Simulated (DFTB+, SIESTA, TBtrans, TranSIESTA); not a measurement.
**bithiophenedithiolate between two C chains: electron transport**

A study of how the conductance of bithiophenedithiolate between two C chains changes with the level of theory. The current runs along the third cell vector; the first and last atoms are layers of the leads.

Main program and level: SIESTA 5.4.2, TranSIESTA 5.4.2, TBtrans 5.4.2, DFTB+ 25.1 with libNEGF and DFTB+ 25.1; PBE, numerical atomic orbitals (DZP), PseudoDojo norm-conserving files converted to PSML; other levels are named step by step, in the first sound run; inputs show where later runs differ.

### 1. The starting structure

The cell holds 32 atoms: 24 C, 4 S and 4 H. Its edges and angles: a = 14.382 Å, b = 9.000 Å, c = 31.168 Å, α = 90.0°, β = 90.0°, γ = 90.0°. Regions: left electrode layer, 6 atoms (6 C); scattering region, 20 atoms (12 C, 4 S and 4 H); right electrode layer, 6 atoms (6 C). Vacuum lies along a and b. The structure's axis is c.

Structure file:

```xyz
32
Lattice="14.3817 0.0000 0.0000 0.0000 9.0000 0.0000 0.0000 0.0000 31.1682" Properties=species:S:1:pos:R:3
C     7.1908    4.5000    0.6400
C     7.1908    4.5000    1.9200
C     7.1908    4.5000    3.2000
C     7.1908    4.5000    4.4800
C     7.1908    4.5000    5.7600
C     7.1908    4.5000    7.0400
C     7.1908    4.5000    8.3200
C     7.1908    4.5000    9.6000
S     8.4142    4.5000   10.8513
C     8.1056    4.5000   12.5774
H     5.9311    4.5000   12.6507
C     6.8726    4.5000   13.1858
S     9.3723    4.5000   13.7164
C     6.9794    4.5000   14.6099
C     8.2912    4.5000   15.0562
H     6.1182    4.5000   15.2673
H    10.9474    4.5000   16.2128
C     8.7737    4.5000   16.4244
C    10.0860    4.5000   16.8702
S     7.6926    4.5000   17.7653
C    10.1930    4.5000   18.2938
H    11.1317    4.5000   18.8348
C     8.9606    4.5000   18.9009
S     8.6664    4.5000   20.6274
C     7.1908    4.5000   21.5682
C     7.1908    4.5000   22.8482
C     7.1908    4.5000   24.1282
C     7.1908    4.5000   25.4082
C     7.1908    4.5000   26.6882
C     7.1908    4.5000   27.9682
C     7.1908    4.5000   29.2482
C     7.1908    4.5000   30.5282
```

### 2. One principal layer of the lead

The half-infinite leads enter through self-energies, which come from the Hamiltonian of one bulk principal layer. This run also gives the lead's Fermi level, to which the junction is matched.

Input file ELEC.fdf:

```
SystemLabel ELEC
NumberOfAtoms 6
NumberOfSpecies 3
%block ChemicalSpeciesLabel
  1 6 C
  2 16 S
  3 1 H
%endblock ChemicalSpeciesLabel
LatticeConstant 1.0 Ang
%block LatticeVectors
  14.381693 0.000000 0.000000
  0.000000 9.000000 0.000000
  0.000000 0.000000 7.680000
%endblock LatticeVectors
AtomicCoordinatesFormat Ang
%block AtomicCoordinatesAndAtomicSpecies
  7.190846 4.500000 0.640000 1
  7.190846 4.500000 1.920000 1
  7.190846 4.500000 3.200000 1
  7.190846 4.500000 4.480000 1
  7.190846 4.500000 5.760000 1
  7.190846 4.500000 7.040000 1
%endblock AtomicCoordinatesAndAtomicSpecies
XC.Functional GGA
XC.Authors PBE
PAO.BasisSize DZP
PAO.EnergyShift 0.01 Ry
PAO.SplitNorm 0.15
Mesh.Cutoff 250 Ry
ElectronicTemperature 300 K
Spin non-polarized
MaxSCFIterations 200
SCF.MustConverge true
SCF.DM.Tolerance 0.0001
SCF.H.Tolerance 0.001 eV
SCF.Mixer.Method Pulay
SCF.Mixer.Weight 0.1
SCF.Mixer.History 10
WriteMullikenPop 1
%block kgrid.MonkhorstPack
  1 0 0 0.0
  0 1 0 0.0
  0 0 40 0.0
%endblock kgrid.MonkhorstPack
Diag.ParallelOverK true
TS.HS.Save true
```

The run is started by

```
$ OMP_NUM_THREADS=1 siesta ELEC.fdf > dzp.lead.out
```

The program printed:

```text
[set-up: chosen lines alone; mixer, timer, moment and ruler lines and repeats of a warning are left out throughout]
                           *  WELCOME TO SIESTA  *
reinit: Reading from file ELEC.fdf
reinit: System Label: ELEC
%block PAO.Basis                 # Define Basis set
# WARNING: This information might be incomplete!
C                     2                    # Species label, number of l-shells
 n=2   0   2                         # n, l, Nzeta
   4.484      3.048
   1.000      1.000
 n=2   1   2 P   1                   # n, l, Nzeta, Polarization, NzetaPol
   5.436      3.692
   1.000      1.000
S                     2                    # Species label, number of l-shells
 n=3   0   2                         # n, l, Nzeta
   4.449      3.085
   1.000      1.000
 n=3   1   2 P   1                   # n, l, Nzeta, Polarization, NzetaPol
   5.501      3.851
   1.000      1.000
H                     1                    # Species label, number of l-shells
 n=1   0   2 P   1                   # n, l, Nzeta, Polarization, NzetaPol
   5.233      3.529
   1.000      1.000
%endblock PAO.Basis
siesta: System type = chain
initatomlists: Number of atoms, orbitals, and projectors:      6    78    48
redata: Spin configuration                          = none
redata: Mesh Cutoff                                 =   250.0000 Ry
redata: Max. number of SCF Iter                     =      200
Total number of electrons:    24.000000
siesta: k-grid: Number of k-points = 21
Attempting to read DM from file... Failed...
InitMesh: MESH = 144 x 90 x 80 = 1036800
InitMesh: Mesh cutoff (required, used) =   250.000   276.377 Ry
[...]
iscf     Eharris(eV)        E_KS(eV)     FreeEng(eV)     dDmax    Ef(eV) dHmax(eV)
   scf:    1     -981.217885     -973.692770     -973.696455  1.930711 -6.344987  3.846856
   scf:    2     -973.997894     -973.847388     -973.851072  0.010753 -6.100082  3.269397
   scf:    3     -974.534957     -974.262691     -974.266372  0.067541 -4.750271  0.082714
   scf:    4     -974.116631     -974.200724     -974.204407  0.031255 -5.409987  1.291860
   scf:    5     -974.304332     -974.263118     -974.266798  0.028311 -4.827393  0.020302
mix: Pulay -- inversion failed, > SVD [rank/size] 2 / 4
   scf:    6     -974.263139     -974.263131     -974.266812  0.000471 -4.817727  0.000458
   scf:    7     -974.263131     -974.263131     -974.266812  0.000014 -4.817770  0.000468
SCF Convergence by DM+H criterion
max |DM_out - DM_in|         :     0.0000138872
max |H_out - H_in|      (eV) :     0.0004682493
SCF cycle converged after 7 iterations
[...]
siesta: E_KS(eV) =             -974.2631
[...]
Max    0.004769    constrained
[...]
siesta: Final energy (eV):
siesta:  Band Struct. =    -314.187014
siesta:       Kinetic =     656.701468
siesta:       Hartree =    1605.457499
siesta:         Edftu =       0.000000
siesta:       Eso     =       0.000000
siesta:    Ext. field =       0.000000
siesta:         Exch. =    -314.770094
siesta:         Corr. =     -28.551764
siesta:     Bulk bias =       0.000000
siesta:   Exch.-corr. =    -343.321858
siesta:  Ion-electron =   -3808.245773
siesta:       Ion-ion =     915.145533
siesta:       Ekinion =       0.000000
siesta: D3 dispersion =       0.000000
siesta:         Total =    -974.263131
siesta:         Fermi =      -4.817770
[...]
WARNING: BASIS_ENTHALPY and BASIS_HARRIS_ENTHALPY files are deprecated. They will be removed in future releases.
[...]
Mulliken Atomic Populations:
Atom #   charge [q] valence [e]  Species
     1     0.000025    3.999975  C
     2    -0.000049    4.000049  C
     3     0.000025    3.999975  C
     4     0.000025    3.999975  C
     5    -0.000049    4.000049  C
     6     0.000025    3.999975  C
--------------------
 Total     0.000000
[...]
InitMesh               1       0.027       0.027     0.19
[...]
Job completed
Job completed
```

It took 15 s on 1 MPI rank of Intel Xeon Platinum 8488C (Sapphire Rapids), shared host; peak memory 0.3 GiB.

Numbers from this step:

```yaml
free_energy: -974.2668 eV
fermi_energy: -4.818 eV
orbitals: 78
largest_coupling_past_the_next_principal_layer: 0 eV
```

SIESTA lists orbital radii in bohr. The longest on the lead's atoms, 5.44 bohr, is 2.88 Å, so two such orbitals overlap up to 5.75 Å; the nearest atoms of layers two apart are 8.96 Å apart. The projectors of the pseudopotentials let the Hamiltonian reach a little farther than the overlap.

The open system couples each principal layer to its neighbours alone. The stored Hamiltonian has no element past the next layer.

[end of part 1 of 5]

[Logs are printed without paths, hosts, clocks, repeated set-up lines and the standing remarks that a program may print on its own settings, such as how far it seeks lower states.]

[Hosts, paths, dates, database ids (printed as entryN), source tags and the programs' standing remarks are cut or masked in the printed files.]

[The hand estimate by Mott's formula is printed only where it lies within 25 % of the full integral.]
